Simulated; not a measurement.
## Simulated STM of Fe(100)-c(2x2)-As, top site

Aim: Tersoff-Hamann images and vacuum spectra of Fe(100)-c(2x2)-As, top site.

Program: an electronic-structure code. Level of theory: plane-wave DFT, LDA, built-in PAW, in the first sound run; inputs show where later runs differ. Results are calculated unless marked as measured.

This is a report of a sequence of runs, with most program output left out.

### 1. The structure

The cell holds 11 atoms: 10 Fe and 1 As. Cell: a = 4.059 Å, b = 4.059 Å, c = 25.300 Å, α = 90.0°, β = 90.0°, γ = 90.0°. Vacuum lies along c.

### 2. Relaxation

The structure is relaxed first, because levels and dipoles at a surface follow the positions of the outer atoms.

Input file input.yaml:

```yaml
crystal:
  lattice:
    - [4.058792924, 0.0, 0.0]
    - [0.0, 4.058792924, 0.0]
    - [0.0, 0.0, 25.2997077958]
  atoms:
    - { symbol: Fe, position: [0.0, 0.0, 0.3359722598], spin: 2.5 }
    - { symbol: Fe, position: [0.5, 0.5, 0.3359722598], spin: 2.5 }
    - { symbol: Fe, position: [0.0, 0.5, 0.3926922825], spin: 2.5 }
    - { symbol: Fe, position: [0.5, 0.0, 0.3926922825], spin: 2.5 }
    - { symbol: Fe, position: [0.0, 0.0, 0.4494123051], spin: 2.5 }
    - { symbol: Fe, position: [0.5, 0.5, 0.4494123051], spin: 2.5 }
    - { symbol: Fe, position: [0.0, 0.5, 0.5061323278], spin: 2.5 }
    - { symbol: Fe, position: [0.5, 0.0, 0.5061323278], spin: 2.5 }
    - { symbol: Fe, position: [0.0, 0.0, 0.5628523505], spin: 2.5 }
    - { symbol: Fe, position: [0.5, 0.5, 0.5628523505], spin: 2.5 }
    - { symbol: As, position: [0.0, 0.0, 0.6640277402] }
magnetization:
  spin_polarized: true
kpoints:
  mp_grid: { grid: [7, 7, 1] }
hamiltonian:
  xc: lda
scf:
  occupations: { method: fermi_dirac, width: 0.1 }
  convergence: { dr2_threshold: 1.0e-08 }
efield:
  axis: 3
  dipole_correction: true
  ramp_position: 0.97
  ramp_width: 0.06
relax:
  f_tol: 0.015
  max_steps: 90
  constraints: [{ sites: [0, 1, 2, 3] }]
output:
  write_potential: true
  write_density: true
  volumetric_format: npy
```

Run with:

```sh
$ dft run input.yaml --threads 4 --pin off --max-ram 6144MiB --backend cpu --events-out ev --progress --plain --runs-dir out
```

It took 8.1 min on 4 threads of Arm Neoverse V1, shared host; peak memory 1.6 GiB.

Relaxation path:

```csv
step,energy less that of the first step (eV),largest force component (eV/Å)
1,0.0000,2.7776
2,-0.5387,2.8245
3,-1.0311,2.2927
4,-1.3808,1.2252
5,-1.6852,0.5040
6,-1.8651,0.1237
7,-1.8793,0.0364
8,-1.8796,0.0074
```

The run keeps the 8 symmetry operations that it works with, so distortions that break them were not tested.

The atoms that moved most (Å):

```csv
atom,dx,dy,dz,length
As11,0.000,0.000,-1.040,1.040
Fe9,0.000,0.000,-0.549,0.549
Fe10,0.000,0.000,-0.311,0.311
Fe7,0.000,0.000,-0.203,0.203
Fe8,0.000,0.000,-0.203,0.203
Fe5,0.000,0.000,-0.180,0.180
Fe6,0.000,0.000,-0.116,0.116
```

This step gave:

* energy at zero smearing: -48966.0369 eV
* total moment: 21.87 μB
* work function, upper face: 5.081 eV
* work function, lower face: 4.218 eV
* dipole along the normal: -0.07858 e·Å
* step between the vacuum levels: 0.8632 eV

Site moment by atom:

```csv
atom,site moment (μB)
Fe1,2.89
Fe2,2.90
Fe3,2.17
Fe4,2.17
Fe5,2.17
Fe6,2.24
Fe7,1.86
Fe8,1.86
Fe9,0.65
Fe10,2.72
As11,-0.06
```

The relaxation took 8 steps and lowered the energy by 1.9 eV; the largest force on the free atoms ends at 0.0074 eV/Å.

The work function of the upper face is 5.08 eV.

### 3. Images and spectra

This step: plane-wave DFT, LDA, built-in PAW; Tersoff-Hamann images.

In the Tersoff-Hamann model the current follows the density of the states between the Fermi level and the bias, at the tip's place. That density is a faint tail, so the mesh is dense, empty bands are added and converged tightly, and narrow windows give the spectrum.

Input file input.yaml:

```yaml
crystal:
  lattice:
    - [4.058792924, 0.0, 0.0]
    - [0.0, 4.058792924, 0.0]
    - [0.0, 0.0, 25.2997077958]
  atoms:
    - { symbol: Fe, position: [0.0, 0.0, 0.3359722598], spin: 2.5 }
    - { symbol: Fe, position: [0.5, 0.5, 0.3359722598], spin: 2.5 }
    - { symbol: Fe, position: [0.0, 0.5, 0.3926922825], spin: 2.5 }
    - { symbol: Fe, position: [0.5, 0.0, 0.3926922825], spin: 2.5 }
    - { symbol: Fe, position: [0.0, 0.0, 0.4423104457], spin: 2.5 }
    - { symbol: Fe, position: [0.5, 0.5, 0.4448249245], spin: 2.5 }
    - { symbol: Fe, position: [0.0, 0.5, 0.4980888733], spin: 2.5 }
    - { symbol: Fe, position: [0.5, 0.0, 0.4980888733], spin: 2.5 }
    - { symbol: Fe, position: [0.0, 0.0, 0.5411458135], spin: 2.5 }
    - { symbol: Fe, position: [0.5, 0.5, 0.5505524122], spin: 2.5 }
    - { symbol: As, position: [0.0, 0.0, 0.62291138] }
magnetization:
  spin_polarized: true
kpoints:
  mp_grid: { grid: [16, 16, 1] }
hamiltonian:
  xc: lda
scf:
  occupations: { method: fermi_dirac, width: 0.05 }
  convergence: { dr2_threshold: 1.0e-09 }
  n_extra_bands: 23
efield:
  axis: 3
  dipole_correction: true
  ramp_position: 0.97
  ramp_width: 0.06
output:
  band_densities:
    - { e_range: [-0.2, 0] }
    - { e_range: [-0.7, 0] }
    - { e_range: [-1.5, 0] }
    - { e_range: [0, 0.2] }
    - { e_range: [0, 0.7] }
    - { e_range: [0, 1.5] }
    - { e_range: [-2.0, -1.8] }
    - { e_range: [-1.8, -1.6] }
    - { e_range: [-1.6, -1.4] }
    - { e_range: [-1.4, -1.2] }
    - { e_range: [-1.2, -1.0] }
    - { e_range: [-1.0, -0.8] }
    - { e_range: [-0.8, -0.6] }
    - { e_range: [-0.6, -0.4] }
    - { e_range: [-0.4, -0.2] }
    - { e_range: [0.2, 0.4] }
    - { e_range: [0.4, 0.6] }
    - { e_range: [0.6, 0.8] }
    - { e_range: [0.8, 1.0] }
    - { e_range: [1.0, 1.2] }
    - { e_range: [1.2, 1.4] }
    - { e_range: [1.4, 1.6] }
    - { e_range: [1.6, 1.8] }
    - { e_range: [1.8, 2.0] }
  band_residual_tolerance: 0.0001
  dos: { projected: true, e_range: [-5, 4] }
  write_potential: true
  write_density: true
  volumetric_format: npy
```

Wall time 11 min (4 threads); peak memory 4.2 GiB; 44 min of CPU time.

Numbers from this step:

```
energy at zero smearing        : -48966.0329 eV
total moment                   : 22.03 μB
work function, upper face      : 5.084 eV
work function, lower face      : 4.199 eV
dipole along the normal        : -0.08049 e·Å
decay constant at -0.2 V       : 1.464 Å⁻¹
decay constant at -0.7 V       : 1.425 Å⁻¹
decay constant at -1.5 V       : 1.406 Å⁻¹
decay constant at +0.2 V       : 1.328 Å⁻¹
decay constant at +0.7 V       : 1.259 Å⁻¹
decay constant at +1.5 V       : 1.171 Å⁻¹
step between the vacuum levels : 0.8841 eV
```

Tip height over the top atom over a1 and a2. Constant current at the density 2.209e-08 e/Å^3, sample bias +0.2 V.

Values in Å, 12 rows by 16 columns, each cell a mean:
```
4.86 4.87 4.89 4.92 4.95 4.98 4.99 5.00 5.01 5.00 4.99 4.96 4.94 4.91 4.88 4.86
4.89 4.90 4.92 4.94 4.97 4.99 5.01 5.02 5.02 5.02 5.00 4.98 4.96 4.93 4.91 4.89
4.93 4.94 4.95 4.98 5.00 5.02 5.04 5.04 5.05 5.04 5.03 5.01 4.99 4.97 4.94 4.93
4.96 4.97 4.99 5.01 5.03 5.04 5.06 5.07 5.07 5.06 5.05 5.04 5.02 5.00 4.98 4.97
4.99 5.00 5.01 5.03 5.05 5.06 5.08 5.08 5.09 5.08 5.07 5.06 5.04 5.02 5.00 4.99
5.00 5.01 5.02 5.04 5.06 5.07 5.09 5.09 5.09 5.09 5.08 5.07 5.05 5.03 5.01 5.00
5.00 5.00 5.02 5.04 5.05 5.07 5.08 5.09 5.09 5.09 5.08 5.06 5.05 5.03 5.01 5.00
4.98 4.99 5.00 5.02 5.04 5.06 5.07 5.08 5.08 5.08 5.07 5.05 5.03 5.01 5.00 4.98
4.95 4.96 4.97 4.99 5.02 5.03 5.05 5.06 5.06 5.05 5.04 5.03 5.01 4.98 4.96 4.95
4.91 4.92 4.94 4.96 4.99 5.01 5.02 5.03 5.04 5.03 5.02 5.00 4.98 4.95 4.93 4.92
4.87 4.89 4.91 4.93 4.96 4.98 5.00 5.01 5.01 5.01 4.99 4.97 4.95 4.92 4.90 4.88
4.86 4.87 4.89 4.92 4.95 4.97 4.99 5.00 5.00 5.00 4.98 4.96 4.93 4.90 4.88 4.86
```
Columns: a1 from 0 to 0.967; rows upwards: a2 from 0 to 0.967.

Tip height over the top atom over a1 and a2. Constant current at the density 2.371e-04 e/Å^3, sample bias +1.5 V.

Ten even steps from '_' (2.71 Å) to '@' (3.16 Å), each cell a mean:
```
@@@@@@@@@@@@%%%%%%####****++++++++++****####%%%%%%@@@@@@@@@@
@@@@@@@@@@@@%%%%######****++++++++++****######%%%%@@@@@@@@@@
@@@@@@@@@@%%%%%%####****++++++++++++++****####%%%%%%@@@@@@@@
@@@@@@%%%%%%%%####****++++==========++++****####%%%%%%%%@@@@
%%%%%%%%%%######****++++====------====++++****######%%%%%%%%
%%%%%%######****++++====--------------====++++****######%%%%
########******++++====----::::::::::----====++++******######
**********++++++==----::::..........::::----==++++++********
******++++++====----::::....______....::::----====++++++****
++++++++++====----::::....__________....::::----====++++++++
++++++++++====----::....______________....::----====++++++++
++++++++++====----::::..______________..::::----====++++++++
******++++++====----::....__________....::----====++++++****
**********++++====----::..............::----====++++********
########******++++==----::::::::::::::----==++++******######
%%##########****++++====----::::::----====++++****##########
%%%%%%%%%%####****++++======------======++++****####%%%%%%%%
@@@@%%%%%%%%######****++++==========++++****######%%%%%%%%@@
@@@@@@@@%%%%%%######****++++++==++++++****######%%%%%%@@@@@@
@@@@@@@@@@@@%%%%####******++++++++++******####%%%%@@@@@@@@@@
@@@@@@@@@@@@%%%%%%####****++++++++++****####%%%%%%@@@@@@@@@@
@@@@@@@@@@@@%%%%%%####******++++++******####%%%%%%@@@@@@@@@@
```
Columns: a1 from 0 to 0.967; rows upwards: a2 from 0 to 0.967.

Tip height over the top atom over a1 and a2. Constant current at the density 2.495e-06 e/Å^3, sample bias +1.5 V, tip polarisation 0.4 along the up spin.

Values in Å, 12 rows by 16 columns, each cell a mean:
```
5.08 5.07 5.06 5.05 5.03 5.02 5.00 4.99 4.99 5.00 5.01 5.02 5.04 5.06 5.07 5.07
5.06 5.06 5.05 5.04 5.02 5.01 4.99 4.98 4.98 4.99 5.00 5.01 5.03 5.04 5.06 5.06
5.05 5.04 5.03 5.02 5.00 4.99 4.97 4.96 4.96 4.97 4.98 4.99 5.01 5.03 5.04 5.04
5.03 5.02 5.01 5.00 4.98 4.96 4.95 4.94 4.94 4.94 4.96 4.97 4.99 5.00 5.02 5.02
5.01 5.00 4.99 4.98 4.96 4.94 4.93 4.92 4.92 4.92 4.94 4.95 4.97 4.98 5.00 5.00
5.00 4.99 4.98 4.97 4.95 4.93 4.92 4.91 4.91 4.91 4.93 4.94 4.96 4.97 4.99 4.99
5.00 4.99 4.98 4.97 4.95 4.94 4.92 4.91 4.91 4.92 4.93 4.94 4.96 4.98 4.99 5.00
5.01 5.01 5.00 4.98 4.97 4.95 4.94 4.93 4.92 4.93 4.94 4.96 4.98 4.99 5.00 5.01
5.03 5.03 5.02 5.01 4.99 4.97 4.96 4.95 4.95 4.95 4.97 4.98 5.00 5.01 5.03 5.03
5.05 5.05 5.04 5.03 5.01 4.99 4.98 4.97 4.97 4.97 4.99 5.00 5.02 5.03 5.05 5.05
5.07 5.07 5.06 5.04 5.03 5.01 5.00 4.99 4.99 4.99 5.00 5.02 5.04 5.05 5.06 5.07
5.08 5.07 5.06 5.05 5.04 5.02 5.01 5.00 4.99 5.00 5.01 5.03 5.04 5.06 5.07 5.08
```
Columns: a1 from 0 to 0.967; rows upwards: a2 from 0 to 0.967.

Tip height over the top atom over a1 and a2. Constant current at the density 1.036e-04 e/Å^3, sample bias -1.5 V.

Ten even steps from '0' (2.47 Å) to '9' (3.29 Å), each cell a mean:
```
999999887766554445566778899999
999998887765544444556778889999
999988877665544444556677888999
998888776655443334455667788889
888887766554433333445566778888
777777665544332223344556677777
777666554433222122233445566677
666655544332211111223344555666
555554433221110001112233445555
554444332211000000011223344445
444443332211000000011223334444
444444332211000000011223344444
555544433221100000112233444555
666555444322111111122344455566
666666554433221112233445566666
777776665543322222334556667777
888877766554433333445566777888
888888776655443334455667788888
999988877665544444556677888999
999998887765544444556778889999
999999887766554445566778899999
999999887766554445566778899999
```
Columns: a1 from 0 to 0.967; rows upwards: a2 from 0 to 0.967.

Density over a1 and a2. Constant height 5 Å over the top atom, sample bias -1.5 V, tip polarisation 0.4 along the up spin.

Values in units of 1e-7 e/Å³, 12 rows by 16 columns, each cell a mean:
```
5.5 5.3 5.0 4.6 4.2 3.8 3.4 3.2 3.2 3.3 3.6 4.0 4.4 4.8 5.2 5.4
5.1 5.0 4.7 4.4 3.9 3.5 3.2 3.0 3.0 3.1 3.4 3.7 4.1 4.5 4.9 5.1
4.5 4.4 4.2 3.9 3.5 3.2 2.9 2.7 2.7 2.8 3.0 3.3 3.7 4.0 4.3 4.5
3.9 3.9 3.7 3.4 3.1 2.8 2.6 2.5 2.4 2.5 2.7 3.0 3.3 3.5 3.8 3.9
3.4 3.4 3.2 3.0 2.8 2.5 2.3 2.2 2.2 2.3 2.4 2.6 2.9 3.1 3.3 3.4
3.2 3.1 3.0 2.8 2.6 2.4 2.2 2.1 2.1 2.1 2.3 2.5 2.7 2.9 3.1 3.2
3.3 3.2 3.1 2.9 2.6 2.4 2.2 2.1 2.1 2.2 2.3 2.5 2.7 3.0 3.1 3.3
3.6 3.5 3.4 3.1 2.9 2.6 2.4 2.3 2.3 2.3 2.5 2.7 3.0 3.2 3.5 3.6
4.2 4.1 3.9 3.6 3.3 3.0 2.7 2.6 2.5 2.6 2.8 3.1 3.4 3.7 4.0 4.2
4.8 4.7 4.4 4.1 3.7 3.3 3.0 2.9 2.8 2.9 3.2 3.5 3.9 4.2 4.5 4.7
5.3 5.1 4.9 4.5 4.1 3.7 3.3 3.1 3.1 3.2 3.5 3.8 4.3 4.7 5.0 5.2
5.5 5.4 5.1 4.7 4.2 3.8 3.5 3.2 3.2 3.3 3.6 4.0 4.4 4.9 5.2 5.5
```
Columns: a1 from 0 to 0.967; rows upwards: a2 from 0 to 0.967.

Table of local density of states 4 A over the top atom by energy, zero at the Fermi level; values in e/(Å³ eV):

```csv
energy (eV),mean over the cell,over As (atom 11)
-1.90,1.0e-5,1.9e-5
-1.70,9.7e-6,1.6e-5
-1.50,8.6e-6,1.5e-5
-1.30,5.3e-6,9.6e-6
-1.10,6.0e-6,1.3e-5
-0.90,5.1e-6,1.0e-5
-0.70,3.5e-6,6.4e-6
-0.50,3.4e-6,6.0e-6
-0.30,1.9e-6,4.0e-6
-0.10,1.5e-6,3.3e-6
0.10,1.5e-6,1.1e-6
0.30,4.5e-6,3.7e-6
0.50,9.0e-6,6.8e-6
0.70,1.4e-5,1.9e-5
0.90,1.3e-5,1.7e-5
1.10,2.8e-5,3.7e-5
1.30,2.5e-5,3.1e-5
1.50,2.8e-5,4.4e-5
1.70,2.0e-5,2.2e-5
1.90,1.5e-5,1.6e-5
```

The spin polarisation of the vacuum states at 4 A by energy, zero at the Fermi level:

```csv
energy (eV),mean over the cell,over As (atom 11)
-1.90,0.0240,0.0535
-1.70,-0.510,-0.403
-1.50,-0.407,-0.229
-1.30,-0.371,-0.309
-1.10,-0.109,-0.0374
-0.90,0.0198,0.00321
-0.70,-0.220,-0.283
-0.50,-0.410,-0.545
-0.30,-0.163,-0.442
-0.10,-0.123,-0.465
0.10,0.357,0.263
0.30,0.105,-0.0813
0.50,0.624,0.363
0.70,0.405,0.377
0.90,0.501,0.633
1.10,0.596,0.710
1.30,-0.298,0.0129
1.50,0.270,0.391
1.70,-0.269,-0.358
1.90,-0.417,-0.338
```

States from 0 to 0.2 eV. Table of planar mean of the window's density by height over the top atom:

```csv
height over the top atom (Å),planar mean of the window's density (e/Å³)
1.50,2.3e-4
1.75,1.2e-4
2.00,6.4e-5
2.25,3.3e-5
2.50,1.7e-5
2.75,8.7e-6
3.00,4.5e-6
3.25,2.3e-6
3.50,1.2e-6
3.75,6.0e-7
4.00,3.1e-7
4.25,1.6e-7
4.50,8.2e-8
4.75,4.3e-8
5.00,2.2e-8
5.25,1.2e-8
5.50,6.0e-9
5.75,3.2e-9
6.00,1.7e-9
6.25,8.8e-10
6.50,4.6e-10
6.75,2.5e-10
7.00,1.3e-10
7.25,7.2e-11
```

Projected DOS per atom over height of the atomic layer and energy from the Fermi level. Layers: Fe2 Fe2 Fe2 Fe2 Fe2 As from below.

Ten even steps from '0' (0.05 states/eV) to '9' (3.02 states/eV), each cell a mean:
```
000000
000000
000000
121101
243221
466552
544654
433333
612242
533341
254451
489742
697843
765554
534594
843462
644463
545551
444441
233320
123210
012100
```
Columns: height of the atomic layer (Å) from 8.5 to 15.8 (not evenly spaced); rows upwards: energy from the Fermi level (eV) from -4.97 to 3.71.

Site moment by atom:

```csv
atom,site moment (μB)
Fe1,2.90
Fe2,2.92
Fe3,2.20
Fe4,2.20
Fe5,2.21
Fe6,2.26
Fe7,1.85
Fe8,1.85
Fe9,0.69
Fe10,2.73
As11,-0.06
```

Spin density in the ca plane at fractional y = 0.000, with atoms of Fe and As within 0.2 Å of it.

Ten even steps from '0' (0.0 e/Å³) to '9' (5.4 e/Å³), each cell a mean:
```
00015610000252000001000000000000000000000000
00001100000000000000000000000000000000000000
00000000000000000000000000000000000000000000
00000000000000000000000000000000000000000000
00000001441000024100000000000000000000000000
00000001671000047200000000000000000000000000
00000000220000011000000000000000000000000000
00000000000000000000000000000000000000000000
00000000000000000000000000000000000000000000
00002300000121000000000000000000000000000000
00028920000484000012000000000000000000000000
```
Columns run along c (16.0 Å, from fractional 0.27 to 0.90 of the cell), rows up along a (4.1 Å). Atoms in or near the plane, at fractional coordinates: Fe at (0.34, 0.00), Fe at (0.39, 0.50), Fe at (0.44, 0.00), Fe at (0.50, 0.50), Fe at (0.54, 0.00), As at (0.62, 0.00).

Band density in the ca plane at fractional y = 0.000, with atoms of Fe and As within 0.2 Å of it.

Ten steps, logarithmic in the rise over the least value, from '0' (0.00 Å⁻³) to '9' (0.57 Å⁻³), each cell a mean:
```
11368963113786311378621110111000000000000000
11245542112454211245311122211000000000000000
11223322222222222222111111111000000000000000
11112224554212244321111111110000000000000000
11111125885212478631110111000000000000000000
11111125995112479731110011000000000000000000
11111125775212356521111111100000000000000000
11122223332222222221111111110000000000000000
11234432111343211233211122211000000000000000
11357752112675311367521111211000000000000000
11369963113797311279621100111100000000000000
```
Columns run along c (16.0 Å, from fractional 0.27 to 0.90 of the cell), rows up along a (4.1 Å). Atoms in or near the plane, at fractional coordinates: Fe at (0.34, 0.00), Fe at (0.39, 0.50), Fe at (0.44, 0.00), Fe at (0.50, 0.50), Fe at (0.54, 0.00), As at (0.62, 0.00).

Band density in the ca plane at fractional y = 0.000, with atoms of Fe and As within 0.2 Å of it.

Ten steps, logarithmic in the rise over the least value, from '0' (0.0 Å⁻³) to '9' (1.9 Å⁻³), each cell a mean:
```
11257852113787321379622211221110000000000000
11234432112454321245422222211100000000000000
11122222222222222222211122111100000000000000
11111224554212345422111111111000000000000000
11111126886212478632111111110000000000000000
11111126996212589742111111110000000000000000
11111225775212367532111111111000000000000000
11112223433222233222111111111100000000000000
11123322222333222233221222211100000000000000
11246642113676321367522211221100000000000000
11258852113897321289722100121110000000000000
```
Columns run along c (16.0 Å, from fractional 0.27 to 0.90 of the cell), rows up along a (4.1 Å). Atoms in or near the plane, at fractional coordinates: Fe at (0.34, 0.00), Fe at (0.39, 0.50), Fe at (0.44, 0.00), Fe at (0.50, 0.50), Fe at (0.54, 0.00), As at (0.62, 0.00).

By hand: a state at energy E under a flat barrier decays with κ = 0.512 √(barrier in eV) Å⁻¹. For the window at +0.2 V the mean barrier is 5.08 − (+0.10) = 4.98 eV, so κ = 1.14 Å⁻¹ for states at the zone centre; the fit gives 1.33 Å⁻¹. It is larger, as for states with momentum along the surface, which decay faster.

Over the biases and setpoints the corrugation runs from 0.045 to 0.83 Å.

[end of part 1 of 2]

[Logs are printed without paths, hosts, clocks, repeated set-up lines and the standing remarks that a program may print on its own settings, such as how far it seeks lower states.]

[Hosts, paths, dates, database ids (printed as entryN), source tags and the programs' standing remarks are cut or masked in the printed files.]
